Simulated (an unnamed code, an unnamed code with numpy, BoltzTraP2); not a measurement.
## KRbBr2 (invented, alpha-NaFeO2 type): Seebeck coefficient, 600 K against p-type doping, fitted and tested on a withheld row

System: KRbBr2 (invented, alpha-NaFeO2 type), 1 K, 1 Rb and 2 Br in the cell, space group R-3m. Cell as run: a = 8.412, b = 8.412, c = 8.412 Å, angles 33.5, 33.5, 33.5°, 4 atoms. From the study “Carriers in KRbBr2 (invented, alpha-NaFeO2 type)”.

Method: DFT PBE, scalar-relativistic, plane waves, PAW (unnamed code). Settings shared by all rows: cutoff 420 eV. Semilocal functionals usually give gaps that are too small, and light masses that are too light along with them. Spin–orbit coupling is left out, which can shift and split bands of the heavier elements. The structure was built on a prototype and is not known to exist; its stability against other structures was not tested.

Boltzmann transport in rigid bands with a constant relaxation time, without phonon drag. Mean of the diagonal.

Computed values, one withheld:

| p-type doping (cm⁻³) | Seebeck coefficient, 600 K (μV/K) |
| --- | --- |
| 1.000e17 | 1027.7 |
| 1.000e18 | 829.3 |
| 3.000e18 | ? |
| 1.000e19 | 631.0 |
| 3.000e19 | 536.4 |
| 1.000e20 | 433.1 |
| 3.000e20 | 339.8 |
| 1.000e21 | 240.3 |

**Question.** Fit the rows given and predict the Seebeck coefficient, 600 K at p-type doping = 3.000e18 cm⁻³.

**Law.** For a non-degenerate semiconductor the Seebeck coefficient moves by (k/e) ln 10 = 198 μV/K for each decade of carriers, a straight line in log10 n. Only rows with |S| over 200 μV/K (a picked bound, near the onset of degeneracy) and past any maximum of |S| are used. In symbols, S = c0 + c1 log10 n, with Seebeck coefficient, 600 K in μV/K.

**Fit.** Least squares on 7 rows: the means are 19.2791 for log10 n and 576.8 for the value; the sums about the means are Sxx = 11.8636 and Sxy = -2340.32. So c1 = Sxy/Sxx = -197.269 and c0 = 576.8 − c1 × 19.2791 = 4379.97.

| p-type doping (cm⁻³) | log10 n | computed | fit | computed − fit |
| --- | --- | --- | --- | --- |
| 1.000e17 | 17 | 1027.7 | 1026.40 | 1.30 |
| 1.000e18 | 18 | 829.3 | 829.13 | 0.17 |
| 1.000e19 | 19 | 631.0 | 631.86 | -0.86 |
| 3.000e19 | 19.477 | 536.4 | 537.76 | -1.36 |
| 1.000e20 | 20 | 433.1 | 434.59 | -1.49 |
| 3.000e20 | 20.477 | 339.8 | 340.49 | -0.69 |
| 1.000e21 | 21 | 240.3 | 237.32 | 2.98 |

The slope is -197 μV/K a decade, 99 % of the non-degenerate 198.

**Prediction.** At p-type doping = 3.000e18 cm⁻³, log10 n = 18.477, so the law predicts 735.03 μV/K. The computed value is 734.7 μV/K, 0.33 below the prediction (under 0.1 % of it). The row lies between fitted rows, so this is an interpolation. The miss is smaller than the rms residual of the fit, 1.51.

Wall times in the study that this comes from, which may hold more runs than are used here (unnamed code, PBE, KRbBr2, 4 atoms, k-mesh 6×6×6, cutoff 420 eV), all on 2 threads of Arm Neoverse V2, shared host:

| run | dense mesh | runs | wall time |
| --- | --- | --- | --- |
| SCF | – | 1 | 2.8 s |
| cell relaxation | – | 2 | 10 s each |
| SCF, dense-mesh levels and bands, from a saved state | 18×18×18 | 1 | 39 s |
| SCF and states at listed k-points, from a saved state | – | 1 | 9.4 s |

[Hosts, paths, dates, database ids (printed as entryN), source tags and the programs' standing remarks are cut or masked in the printed files.]
